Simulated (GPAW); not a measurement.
# Calculated records

```
zinc-blende (GaP)₁₋ₓ(InP)ₓ at x = 0.25: the P K absorption edge
1.0
     0.00000    5.55550    5.55550
     5.55550    0.00000    5.55550
     5.55550    5.55550    0.00000
Ga P In
6 8 2
Direct
  0.99956 0.99882 0.00052
  0.00130 0.99954 0.49915
  0.99920 0.50038 0.50035
  0.49994 0.99864 0.99936
  0.50009 0.00130 0.50039
  0.49921 0.49902 0.00098
  0.12971 0.11064 0.12895
  0.12482 0.12512 0.62534
  0.12898 0.62847 0.13014
  0.11592 0.63418 0.61522
  0.62453 0.12378 0.12521
  0.63077 0.11204 0.62907
  0.61523 0.63322 0.11621
  0.62893 0.63080 0.63078
  0.00013 0.49907 0.00022
  0.50076 0.50064 0.50114
# method: X-ray absorption from dipole matrix elements to empty bands, plane-wave PAW LDA (and 2 further levels or steps)
# program: GPAW 26.7.0
# settings of one run: absorber element P, edge K, core hole XCH, cutoff 400 eV, 3×3×3 k-mesh, smearing width 0.04 eV, charge keyword -1 e, hole distance 7.857 Å, k mesh spectrum 4×4×4, empty bands 176, core width tabulated 0.53 eV
# cost: 6 runs, 15 min in all on 4 MPI ranks of Arm Neoverse V2, shared host (the runs of this entry)
# absorber and edge: P K, atom 2 of the ground-state input (counted from 1)
# surroundings: 3 Ga at 2.38 Å and 1 In at 2.49 Å (distorted tetrahedral)
# highest intensity below 16 eV: 3.8 eV above the zero, height 2.24
# photon energy of the zero, with the added terms: 2131.3 eV (raw 2147.2 eV; LDA puts this hole about 8 eV below PBE, itself good to a few eV)
```

[Logs are printed without paths, hosts, clocks, repeated set-up lines and the standing remarks that a program may print on its own settings, such as how far it seeks lower states.]

[Hosts, paths, dates, database ids (printed as entryN), source tags and the programs' standing remarks are cut or masked in the printed files.]

[Lists of maxima count a maximum above −3 eV only where it reaches 4 % of the highest in the window and stands out from its surroundings by 2 % of it (1.5 % where it reaches 55 %); shoulders and weaker maxima are passed over, and of the rest the first, up to two pre-edge ones and the few strongest are named.]
